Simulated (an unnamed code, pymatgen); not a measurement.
# What does ZnBi₂Ru₂ look like in a diffractometer?

Space group Cmmm (no. 65), a = 4.4625 Å, b = 13.3748 Å, c = 3.4858 Å.

```
site  atom  x       y    z
  4j    Bi  0  0.3595  1/2
  4i    Ru  0  0.1893    0
  2a    Zn  0       0    0
```

The structure is made up (other elements in a known structure type) and was relaxed with DFT (PBE) in that symmetry; it need not be stable.

Predict the lines for Cu Kα1 X-rays, λ = 1.54056 Å, 10° to 65° (lines of intensity 1 or more), with no thermal factor.

| 2θ (°) | d (Å) | I | hkl |
| --- | --- | --- | --- |
| 13.228 | 6.6874 | 33.7 | 020 |
| 20.969 | 4.2331 | 11.0 | 110 |
| 25.533 | 3.4858 | 4.8 | 001 |
| 26.637 | 3.3437 | 23.3 | 040 |
| 28.272 | 3.1540 | 26.9 | 130 |
| 33.268 | 2.6909 | 100.0 | 111 |
| 37.231 | 2.4130 | 47.1 | 041 |
| 38.460 | 2.3387 | 92.5 | 131 |
| 39.234 | 2.2943 | 28.4 | 150 |
| 40.391 | 2.2312 | 41.8 | 200 |
| 40.431 | 2.2291 | 16.5 | 060 |
| 42.684 | 2.1165 | 3.7 | 220 |
| 47.398 | 1.9165 | 4.3 | 151 |
| 48.396 | 1.8792 | 2.1 | 201 |
| 49.042 | 1.8560 | 9.4 | 240 |
| 52.022 | 1.7565 | 16.2 | 170 |
| 52.457 | 1.7429 | 19.6 | 002 |
| 54.351 | 1.6866 | 1.8 | 022 |
| 56.093 | 1.6382 | 29.2 | 241 |
| 57.103 | 1.6116 | 1.9 | 112 |
| 58.478 | 1.5770 | 11.1 | 260 |
| 58.822 | 1.5686 | 18.1 | 171 |
| 59.787 | 1.5455 | 5.3 | 042 |
| 60.655 | 1.5255 | 6.9 | 132 |
| 61.459 | 1.5074 | 9.5 | 081 |

The strongest lines are 111 at 33.27°, 131 at 38.46° and 041 at 37.23°. Calculated with pymatgen: kinematic powder X-ray diffraction, neutral independent atoms without anomalous dispersion, Lorentz-polarisation factor of an unpolarised beam without monochromator.

Intensity goes as |F|² × multiplicity × Lorentz-polarisation factor, with F = Σ f exp(−B s²) × Σ exp 2πi(hx + ky + lz) over the elements, s = sin θ/λ (f in electrons):

| hkl | s (Å⁻¹) | Bi: f·T × phase sum | Ru: f·T × phase sum | Zn: f·T × phase sum | abs F | m | LP | I |
| --- | --- | --- | --- | --- | --- | --- | --- | --- |
| 111 | 0.186 | 71.40 × (2.54) | 35.75 × (1.49) | 24.82 × (2.00) | 284.2 | 8 | 21.6 | 100.0 |
| 201 | 0.266 | 64.94 × (-4.00) | 31.70 × (4.00) | 21.89 × (2.00) | 89.2 | 4 | 9.4 | 2.1 |
| 131 | 0.214 | 69.11 × (-3.52) | 34.24 × (-3.64) | 23.80 × (2.00) | 320.5 | 8 | 15.7 | 92.5 |

For 111, |F| is 59 % of what all atoms in phase would give; for 201 it is 21 %.

Q: Which lines appear with neutrons of λ = 1.494 Å between 5° and 65°, and how strong are they (lines of intensity 2 or more; no thermal factor)?

```tsv
2θ (°)	d (Å)	I	hkl
12.827	6.6874	19.1	020
25.818	3.3437	7.2	040
27.401	3.1540	9.0	130
32.235	2.6909	100.0	111
36.067	2.4130	42.0	041
37.254	2.3387	79.4	131
38.002	2.2943	44.9	150
39.120	2.2312	50.2	200
39.158	2.2291	21.9	060
41.334	2.1165	4.1	220
45.882	1.9165	21.7	151
47.467	1.8560	4.7	240
50.338	1.7565	14.9	170
50.757	1.7429	31.9	002
52.580	1.6866	2.7	022
54.256	1.6382	41.3	241
56.548	1.5770	23.4	260
56.879	1.5686	20.7	171
57.806	1.5455	3.4	042
58.640	1.5255	4.7	132
59.411	1.5074	15.4	081
62.652	1.4368	2.1	261
63.930	1.4110	2.1	330
```

The strongest lines are 111 at 32.23°, 131 at 37.25° and 200 at 39.12°. These are simulated lines (pymatgen; kinematic powder neutron diffraction, constant wavelength, bound coherent scattering lengths of natural elements, Lorentz factor 1/(sin² θ cos θ), nuclear scattering alone).

Intensity goes as |F|² × multiplicity × Lorentz factor, with F = Σ b exp(−B s²) × Σ exp 2πi(hx + ky + lz) over the elements, s = sin θ/λ (b in fm):

| hkl | s (Å⁻¹) | Bi: b·T × phase sum | Ru: b·T × phase sum | Zn: b·T × phase sum | abs F | m | L | I |
| --- | --- | --- | --- | --- | --- | --- | --- | --- |
| 111 | 0.186 | 8.53 × (2.54) | 7.03 × (1.49) | 5.68 × (2.00) | 43.5 | 8 | 13.5 | 100.0 |
| 040 | 0.150 | 8.53 × (-3.70) | 7.03 × (0.18) | 5.68 × (2.00) | 18.9 | 2 | 20.6 | 7.2 |
| 150 | 0.218 | 8.53 × (1.18) | 7.03 × (3.78) | 5.68 × (2.00) | 48.0 | 4 | 10.0 | 44.9 |

For 111, |F| is 59 % of what all atoms in phase would give; for 040 it is 26 %.

Scattering powers: Bi Z = 83, b = 8.532 fm, Ru Z = 44, b = 7.03 fm and Zn Z = 30, b = 5.68 fm.

What the underlying runs cost (ZnBi2Ru2), all on 4 threads of Intel Xeon Platinum 8488C (Sapphire Rapids), shared host:

| program | run | level | atoms | k-mesh | cutoff | wall time |
| --- | --- | --- | --- | --- | --- | --- |
| pymatgen | X-ray powder pattern | – | – | – | – | 2 s |
| pymatgen | neutron powder pattern | – | – | – | – | 1.4 s |
| unnamed code | cell relaxation | PBE | 5 | 7×7×7 | 420 eV | 76 s |

[Logs are printed without paths, hosts, clocks, repeated set-up lines and the standing remarks that a program may print on its own settings, such as how far it seeks lower states.]

[A formula made up here can match a known compound.]
